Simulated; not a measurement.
```cif
data_cu
_symmetry_space_group_name_H-M 'P 1'
_symmetry_Int_Tables_number 1
_cell_length_a 2.4697
_cell_length_b 2.4697
_cell_length_c 32.1369
_cell_angle_alpha 90.000
_cell_angle_beta 90.000
_cell_angle_gamma 120.000
_cell_volume 169.76
loop_
_atom_site_label
_atom_site_type_symbol
_atom_site_fract_x
_atom_site_fract_y
_atom_site_fract_z
_atom_site_occupancy
Cu1 Cu 0.00000 0.00000 0.20281 1
Cu2 Cu 0.33333 0.66667 0.26711 1
Cu3 Cu 0.66667 0.33333 0.33141 1
_calc_subject 'Lattice dynamics of Cu(111) slab, 3 layers'
_calc_method 'DFT PBEsol, scalar-relativistic, plane waves, PAW'
_calc_program 'unnamed code'
_calc_settings_of_one_run 'cutoff 420 eV, 18×18×1 k-mesh, 6×6×1 q-mesh, Methfessel-Paxton occupations, smearing width 0.15 eV'
_calc_cost '2 runs, 11 min in all on 8 threads of Arm Neoverse V2, shared host (the runs of this entry)'
_calc_notes 'Values taken over the cell’s volume include its vacuum. The program’s warnings: eigensolver not converged and symmetry narrowed by fft grid. With no gap, or one that is small against the smearing, the frequencies hang on the k mesh and the smearing, most of all near Kohn anomalies. In a sheet or slab the interpolated bending branch near Γ is rough, since the rotational sum rule isn’t imposed. A phonon run warned that its eigensolver left some bands unconverged in a pass. The starting cell was built on a prototype and not taken from a measurement. These are harmonic frequencies at zero temperature: anharmonic shifts, linewidths and thermal expansion are left out.'
_calc_space_group_within_0p01_a 'P-3m1'
_calc_area_per_atom '1.76 Å²'
_calc_electronic_character 'no gap on this mesh'
_calc_highest_optical_mode_at_the_zone_centre_no_lo_to_term '232 cm⁻¹'
_calc_lowest_optical_zone_centre_mode '52.3 cm⁻¹'
_calc_lowest_mode_on_the_q_mesh_acoustic_modes_at_gamma_apart '41.5 cm⁻¹'
_calc_highest_frequency_on_the_path_or_at_a_solved_wavevector '279 cm⁻¹'
_calc_zero_point_energy_per_atom '31.4 meV'
_calc_heat_capacity_at_300_k '23.5 J/(mol atoms K)'
_calc_vibrational_entropy_at_300_k '32.8 J/(mol atoms K)'
_calc_imaginary_modes_on_the_6x6x1_q_mesh 'none'
```

[Logs are printed without paths, hosts, clocks, repeated set-up lines and the standing remarks that a program may print on its own settings, such as how far it seeks lower states.]

[Hosts, paths, dates, database ids (printed as entryN), source tags and the programs' standing remarks are cut or masked in the printed files.]
